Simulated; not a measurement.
## AlN (honeycomb monolayer): converging the G0W0 gap

Wanted: a G0W0 gap for AlN (honeycomb monolayer) that is converged in bands and cutoff, or an estimate of the limit.

Main program and level: unnamed code; G0W0 on PBEsol, plane waves, PAW; PAW set soft_1.

**1. Starting point**

The cell holds 2 atoms: 1 Al and 1 N. Its edges and angles: a = 3.110 Å, b = 3.110 Å, c = 23.200 Å, α = 90.0°, β = 90.0°, γ = 120.0°. Vacuum lies along c.

Coordinates:

```cif
data_structure
_symmetry_space_group_name_H-M 'P 1'
_symmetry_Int_Tables_number 1
_cell_length_a 3.1095
_cell_length_b 3.1095
_cell_length_c 23.2000
_cell_angle_alpha 90.000
_cell_angle_beta 90.000
_cell_angle_gamma 120.000
_cell_volume 194.27
loop_
_atom_site_label
_atom_site_type_symbol
_atom_site_fract_x
_atom_site_fract_y
_atom_site_fract_z
_atom_site_occupancy
Al1 Al 0.33333 0.66667 0.50000 1
N2 N 0.66667 0.33333 0.50000 1
```

The structure was relaxed with PBEsol-D3(BJ). The runs that relaxed it are not among those shown. The Coulomb interaction is cut off across the vacuum.

**2. 115 empty bands, screening to 41 eV**

Now the one-shot GW correction: screening in the RPA, then the self-energy of the levels asked for. This step takes PAW set soft_1 files.

input.yaml reads:

```yaml
crystal:
  lattice:
    - [3.1095289585, 0.0, 0.0]
    - [-1.5547644792, 2.6929310718, 0.0]
    - [0.0, 0.0, 23.2]
  atoms:
    - { symbol: Al, position: [0.3333333333, 0.6666666667, 0.5] }
    - { symbol: "N", position: [0.6666666667, 0.3333333333, 0.5] }
  periodic: [true, true, false]
kpoints:
  mp_grid: { grid: [6, 6, 1] }
hamiltonian:
  xc: pbesol
  pseudopotentials: { kind: paw, paw: { folder: soft_1 }, xc_functional: pbe }
scf:
  occupations: { method: fixed }
gw:
  n_empty_bands: 115
  ecut_chi: 41
  qp_bands: [v2, c2]
  qp_kpoints: band_edges
  screening: { model: contour_deformation }
```

The run is started by

```
$ dft run input.yaml --threads 8 --pin off --max-ram 17510MiB --backend cpu --events-out ev --progress --plain --runs-dir out
```

Numbers of over 12 decimals in the logs are rounded to 6 here.

Log:

```text
Engine: dft, aarch64-unknown-linux-gnu
Pseudopotentials: kind: paw
Pseudopotential: Al, paw, valence charge 3, recommended cutoff 420 eV (normal), soft_1/Al.paw
Pseudopotential: N, paw, valence charge 5, recommended cutoff 420 eV (normal), soft_1/N.paw
Functional definition: PBEsol
  exchange = pbesol_x
  correlation = pbesol_c
Crystal: 2 atoms, lattice volume = 194.271 Å³
Basis set: ecut = 420 eV, 3761 PW (Γ)
Bands: 8, of which v1, the nominal top of the filled ones, is band 4 counted from 1 (3 counted from 0)
Symmetry: 12 space group operations
Space group: P-6m2 (ITA 187), of the structure as read, at distance tolerance 5.8e-5 Å
k-points: 7 of 36 (time reversal used)
Non-local potential: Al, projectors of the file, l = 0: 2, l = 1: 2, l = 2: 1
Non-local potential: N, projectors of the file, l = 0: 2, l = 1: 2, l = 2: 1
PAW form: soft (Blöchl's): semilocal exchange-correlation on the pseudo side does not see the compensation charge
PAW frozen core: Al, regenerated for the run's functional, and the local potential with it (the file was generated under x = pbe(κ = 0.804, μ = 0.219515), c = pbe(β = 0.066725))
PAW frozen core: N, regenerated for the run's functional, and the local potential with it (the file was generated under x = pbe(κ = 0.804, μ = 0.219515), c = pbe(β = 0.066725))
PAW one-centre angular grid: Al, 110 points (default); XC on 64 Gauss nodes
PAW one-centre angular grid: N, 110 points (default); XC on 64 Gauss nodes
Initial density: superposition of atomic densities (neutral atoms: chi_scale 0, normalization atom)
Initial wavefunctions: pseudopotential atomic-orbital guess
Functional: x = pbesol(κ = 0.804, μ = 0.123457), c = pbesol(β = 0.046)
SCF iter   1: F=—  HF=-908.532734 eV  |F-HF|=—  |Δ(HF+E_count)|=         —  Δρ=6.67e-2  dr2=1.21e1  ethr=3.10e-3  ⟨swp⟩=6.4  Hψ=462  notcnv=0  defer=14
preconditioner: auto → none  [insulator: Δε(μ)=6.087 eV  Ē_g=15.234 eV  n_scr=10 (ndim 8)  ℏωp=7.5 eV  f_vac=0.744  ε∞_Penn≈1.2]
SCF iter   2: F=—  HF=-905.680382 eV  |F-HF|=—  |Δ(HF+E_count)|=    2.85e0  Δρ=4.67e-2  dr2=3.24e0  ethr=3.10e-3  ⟨swp⟩=5.4  Hψ=250  notcnv=0  defer=14
SCF iter   3: F=—  HF=-904.813640 eV  |F-HF|=—  |Δ(HF+E_count)|=   8.67e-1  Δρ=1.04e-2  dr2=1.55e-1  ethr=3.10e-3  ⟨swp⟩=3.9  Hψ=172  notcnv=0  defer=13
SCF iter   4: F=—  HF=-904.771894 eV  |F-HF|=—  |Δ(HF+E_count)|=   4.17e-2  Δρ=2.51e-3  dr2=2.08e-2  ethr=1.93e-3  ⟨swp⟩=3.3  Hψ=121  notcnv=0  defer=13
SCF iter   5: F=—  HF=-904.765912 eV  |F-HF|=—  |Δ(HF+E_count)|=   5.98e-3  Δρ=8.78e-4  dr2=2.47e-3  ethr=2.60e-4  ⟨swp⟩=2.7  Hψ=120  notcnv=0  defer=14
SCF iter   6: F=—  HF=-904.765128 eV  |F-HF|=—  |Δ(HF+E_count)|=   7.83e-4  Δρ=1.12e-4  dr2=4.22e-5  ethr=3.09e-5  ⟨swp⟩=2.9  Hψ=99  notcnv=0  defer=14
SCF iter   7: F=—  HF=-904.765120 eV  |F-HF|=—  |Δ(HF+E_count)|=   8.27e-6  Δρ=3.04e-5  dr2=2.89e-6  ethr=5.28e-7  ⟨swp⟩=2.4  Hψ=88  notcnv=0  defer=14
SCF iter   8: F=-904.765119 eV  HF=-904.765119 eV  |F-HF|=3.62e-8  |Δ(HF+E_count)|=   4.67e-7  Δρ=8.44e-6  dr2=8.20e-8  ethr=1.25e-9  ⟨swp⟩=9.9  Hψ=542  notcnv=0
SCF 1 converged in 8 iterations: F = -904.765119 eV  dr2 = 8.20e-8
  greatest PAW one-centre occupation: 0.790 electrons in one spin orbital (limit 2), on the N atom at site 1 (counted from 0), in its partial waves of l = 0
NSCF: frozen V_eff on 7 k-points
G₀W₀ screening: q 1/7
[... further progress lines ...]
SCF converged after 8 iterations
Free energy (F): -904.765119 eV
Harris-Foulkes:  -904.765119 eV  (|F-HF|=3.62e-8)
Internal energy: -904.765119 eV  (E = F + TS)
E sigma→0 (E₀):  -904.765119 eV
Fermi energy:    -5.416839 eV
--- Per-component energies (eV) ---
  E_band       = -81.054289
  E_kinetic    = 153.033573
  E_local      = -3835.050319  (includes V_loc(G=0)·N_el)
  E_nonlocal   = 45.559623
  E_hartree    = 1841.874975
  E_xc         = -96.240043
  E_vxc        = -104.085710  (∫ρ·V_xc dr)
  E_paw        = -580.516592  (= ΣΔE_a)
  E_vpaw       = -24.264734  (= ΣTr[D̂ρ^β])
  E_aug_tail   = 0.000851  (compensation charges beyond the density's cutoff)
  E_ewald      = 1566.525575
  E_core_change = 0.047238  (= ΣΔE_core)
  E_smearing   = -0.000000  (= −TS)
  E_closure    = 0.000000  (closes the sum)
  Σ components = -904.765119   (vs F -904.765119, Δ=0.00e0)
--- Band table (eV; the first three rows and the last of 7) ---
  k-point 0: bands = ["-19.0799", "-7.7196", "-6.1044", "-6.1044", "-2.4249", "-0.3912 (-0.3985°)", "0.1953", "0.7036"]
  k-point 1: bands = ["-18.7836", "-7.3823", "-7.3421", "-6.3092", "-1.5615", "0.0330 (0.0297°)", "0.8195", "1.1787"]
  k-point 2: bands = ["-18.0814", "-9.3619", "-6.6782", "-6.3856", "-0.0090", "0.4416 (0.4417°)", "2.3390", "2.4789"]
  k-point 6: bands = ["-17.4457", "-9.2433", "-9.0747", "-5.4168", "0.6536", "2.7731", "2.8612", "3.7457"]
  ° read free of the cell's end (the report's vacuum.weakly_bound_levels)
--- G₀W₀: contour deformation, 5 samples at zero and on the imaginary axis and 3 off it, 36 q-points, 115 empty bands' worth ---
  eigenvalues of the whole cell's RPA ε∞ on this k-mesh (on a slab, of 1 + 4πα/V) = 1.1056, 1.4745, 1.4745; static W/v taken at q = 0 is 0.790372
  gw.qp_kpoints: band_edges: 7 of 7 stored k-points solved, in 1 pass; an edge of the gap read off the rows below is read off those points alone
    ik  band        ε_KS         Σx   Σc(E_QP)       V_xc       Z   E_QP_lin       E_QP  E_QP is
     0     3     -6.1044   -22.1606     3.4058   -17.7751  0.7766    -7.1008    -7.0841  root
     0     4     -6.1044   -22.1606     3.4058   -17.7751  0.7766    -7.1008    -7.0841  root
     0     5     -2.4249    -4.3997    -2.3015    -7.7542  0.8540    -1.3580    -1.3718  root
     0     6     -0.3912    -1.6671    -1.0292    -3.2706  0.9074     0.1863     0.1831  root
     1     3     -7.3421   -17.2776     3.0165   -12.8036  0.7613    -8.8560    -8.7996  root
     1     4     -6.3092   -22.0968     3.4396   -17.6371  0.7747    -7.3481    -7.3293  root
     1     5     -1.5615    -4.2195    -2.1813    -7.4821  0.8519    -0.4645    -0.4802  root
     1     6      0.0330    -2.3133    -1.2738    -4.3421  0.8891     0.7949     0.7880  root
     2     3     -6.6782   -22.0203     3.5113   -17.4215  0.7713    -7.7882    -7.7657  root
     2     4     -6.3856   -18.0629     2.8557   -13.8970  0.7715    -7.7328    -7.6958  root
     2     5     -0.0090    -4.1059    -2.5668    -7.9042  0.8389     1.2480     1.2224  root
     2     6      0.4416    -4.5820    -2.4701    -8.4128  0.8295     1.8357     1.8022  root
     3     3     -6.8462   -21.9963     3.5455   -17.3355  0.7698    -7.9857    -7.9615  root
     3     4     -5.7163   -19.1126     2.8641   -15.0798  0.7751    -6.9111    -6.8850  root
     3     5     -0.0893    -3.7489    -2.8445    -7.9105  0.8332     1.2565     1.2277  root
     3     6      0.7763    -5.2604    -3.2180   -10.0441  0.8246     2.3873     2.3419  root
     4     3     -6.9344   -21.6739     3.5030   -17.0528  0.7689    -8.0775    -8.0526  root
     4     4     -6.6657   -17.7631     2.8865   -13.5163  0.7690    -8.0682    -8.0259  root
     4     5     -0.3190    -3.7844    -2.3033    -7.2123  0.8457     0.8258     0.8056  root
     4     6      0.5249    -4.1188    -2.0884    -7.4279  0.8422     1.7722     1.7456  root
     5     3     -7.6625   -21.2621     3.6069   -16.4484  0.7607    -8.9023    -8.8693  root
     5     4     -5.7621   -18.9325     2.8357   -14.9155  0.7754    -6.9702    -6.9433  root
     5     5      0.3317    -4.1873    -2.8648    -8.4283  0.8259     1.7416     1.7079  root
     5     6      1.4278    -4.5333    -2.9412    -8.8606  0.8166     2.8581     2.8139  root
     6     3     -9.0747   -20.3523     3.9209   -15.1012  0.7381   -10.4621   -10.4049  root
     6     4     -5.4168   -19.5313     2.8476   -15.5872  0.7767    -6.5352    -6.5134  root
     6     5      0.6536    -3.9536    -3.1744    -8.5061  0.8175     2.0673     2.0316  root
     6     6      2.7731    -5.2222    -3.5781   -10.3007  0.7696     4.3618     4.2736  root
```

It took 6.1 s on 8 threads of Arm Neoverse V1, shared host; peak memory 1 GiB.

Reading the cycles: dr2 is the Hartree energy of the density residual (eV), the measure of convergence; HF is the Harris–Foulkes estimate of the energy, which meets the free energy F at convergence.

This step gave:

```yaml
bands_summed: 119
plane_waves_in_the_screening_matrix: 127
q_points_in_the_mesh: 36
g0w0_gap_on_the_mesh: 5.142 eV
k_of_the_valence_top: 0.3333, 0.3333, 0
k_of_the_conduction_bottom: 0, 0, 0
starting_gap_on_the_mesh: 2.992 eV
z_at_the_valence_top: 0.7767
z_at_the_conduction_bottom: 0.8540
least_direct_g0w0_gap_on_the_computed_points: 5.712 eV
```

The gap on the mesh goes from 2.99 eV to 5.14 eV, a correction of +2.15 eV. Between the two edge states, bare exchange in place of the xc potential would open the gap by 7.30 eV, and correlation takes back 5.15 eV.

**3. 286 empty bands, screening to 75 eV**

Another rung: the empty bands reach about as high as the screening cutoff, so the two stay in balance.

input.yaml: that of step 2 with these lines changed.

```diff
@@ -16,5 +16,6 @@
   occupations: { method: fixed }
+  convergence: { dr2_threshold: 1.0e-10 }
 gw:
-  n_empty_bands: 115
-  ecut_chi: 41
+  n_empty_bands: 286
+  ecut_chi: 75.0
   qp_bands: [v2, c2]
```

Log:

```text
[...]
Crystal: 2 atoms, lattice volume = 194.271 Å³
Basis set: ecut = 420 eV, 3761 PW (Γ)
Bands: 8, of which v1, the nominal top of the filled ones, is band 4 counted from 1 (3 counted from 0)
[... 1 set-up line as in the run before ...]
[...]
k-points: 7 of 36 (time reversal used)
[...]
SCF iter   1: F=—  HF=-908.532734 eV  |F-HF|=—  |Δ(HF+E_count)|=         —  Δρ=6.67e-2  dr2=1.21e1  ethr=3.10e-3  ⟨swp⟩=6.4  Hψ=462  notcnv=0  defer=14
[...]
SCF iter  10: F=-904.765119 eV  HF=-904.765119 eV  |F-HF|=3.13e-11  |Δ(HF+E_count)|=  2.14e-10  Δρ=1.81e-7  dr2=5.86e-11  ethr=1.25e-12  ⟨swp⟩=9.3  Hψ=454  notcnv=0
SCF 1 converged in 10 iterations: F = -904.765119 eV  dr2 = 5.86e-11
[...]
NSCF: frozen V_eff on 7 k-points
G₀W₀ screening: q 1/7
[... further progress lines ...]
SCF converged after 10 iterations
Free energy (F): -904.765119 eV
[...]
Internal energy: -904.765119 eV  (E = F + TS)
E sigma→0 (E₀):  -904.765119 eV
Fermi energy:    -5.416814 eV
[...]
--- Band table (eV; the first three rows and the last of 7) ---
[...]
° read free of the cell's end (the report's vacuum.weakly_bound_levels)
[...]
0     3     -6.1047   -22.1607     3.1236   -17.7751  0.7711    -7.3945    -7.3667  root
     0     4     -6.1047   -22.1607     3.1236   -17.7751  0.7711    -7.3945    -7.3667  root
     0     5     -2.4249    -4.3997    -2.3096    -7.7543  0.8515    -1.3667    -1.3798  root
     0     6     -0.3914    -1.6664    -1.0737    -3.2698  0.9068     0.1408     0.1382  root
     1     3     -7.3421   -17.2776     2.8585   -12.8037  0.7566    -9.0284    -8.9575  root
     1     4     -6.3095   -22.0969     3.1627   -17.6370  0.7695    -7.6370    -7.6066  root
     1     5     -1.5615    -4.2195    -2.2229    -7.4821  0.8500    -0.5079    -0.5218  root
     1     6      0.0328    -2.3125    -1.3397    -4.3410  0.8881     0.7271     0.7216  root
[...]
6     3     -9.0750   -20.3524     3.7107   -15.1012  0.7373   -10.6940   -10.6155  root
     6     4     -5.4168   -19.5313     2.6030   -15.5873  0.7691    -6.7912    -6.7579  root
     6     5      0.6535    -3.9536    -3.2974    -8.5062  0.8161     1.9369     1.9087  root
     6     6      2.7730    -5.2223    -3.7289   -10.3009  0.7669     4.1898     4.1227  root
```

It took 27 s on 8 threads; peak memory 2.7 GiB.

Numbers from this step:

```
bands summed                                 : 290
plane waves in the screening matrix          : 273
q-points in the mesh                         : 36
G0W0 gap on the mesh                         : 5.378 eV
k of the valence top                         : 0.3333, 0.3333, 0
k of the conduction bottom                   : 0, 0, 0
starting gap on the mesh                     : 2.992 eV
Z at the valence top                         : 0.7691
Z at the conduction bottom                   : 0.8515
least direct G0W0 gap on the computed points : 5.987 eV
```

Against the run with 6×6×1 mesh, 115 empty bands, screening to 41 eV, PAW set soft_1 files, the gap moves by +0.24 eV.

**4. Side by side**

Times are wall times on 8 threads of Arm Neoverse V1, shared host, good to a factor of about two.

```
 mesh           files            frequency  bands summed  cutoff (eV)  start (eV)  G0W0 (eV)   time  host memory (GiB)
6×6×1  PAW set soft_1  contour deformation           119           41       2.992      5.142  6.1 s                1.0
6×6×1  PAW set soft_1  contour deformation           290           75       2.992      5.378   27 s                2.7
```

The parts of the quasiparticle energy at the two band edges (eV; QP = start + Σx + Σc − Vxc):

```
      run               edge  start      Σx     Σc     Vxc     Z     QP
119 bands        valence top  -5.42  -19.53   2.85  -15.59  0.78  -6.51
119 bands  conduction bottom  -2.42   -4.40  -2.30   -7.75  0.85  -1.37
290 bands        valence top  -5.42  -19.53   2.60  -15.59  0.77  -6.76
290 bands  conduction bottom  -2.42   -4.40  -2.31   -7.75  0.85  -1.38
```

**5. What came out**

| Item | Value |
| --- | --- |
| 119 bands, 41 eV | 5.142 eV |
| 290 bands, 75 eV | 5.378 eV |
| estimated limit in bands and cutoff | 5.54 eV |
| mesh and start | 6×6×1, PBEsol |

What this shows: A line in one over the bands through the two rungs gives 5.54 eV, +0.16 eV from the top rung; with two points alone it is an unchecked estimate. The rungs stand 0.40 eV (119 bands) and 0.16 eV (290 bands) from it. From 119 to 290 bands the gap moves by +0.24 eV while the time grows 4.5-fold. Σc changes by −0.24 eV at the valence top and −0.01 eV at the conduction bottom, so the valence edge carries most of the change. The mesh in the plane is coarse for a sheet; gap and any exciton binding can still move on denser ones.

[Paths, hosts, dates, memory and timing lines, banners, echoed tables and standing remarks are left out of the program output.]

[Logs are printed without paths, hosts, clocks, repeated set-up lines and the standing remarks that a program may print on its own settings, such as how far it seeks lower states.]

[Runs of the session that timed out or met a known fault of the program may be left out.]

[Cells called generated may have been cut or substituted from an entry of the Crystallography Open Database or the Materials Project.]

[Hosts, paths, dates, database ids (printed as entryN), source tags and the programs' standing remarks are cut or masked in the printed files.]
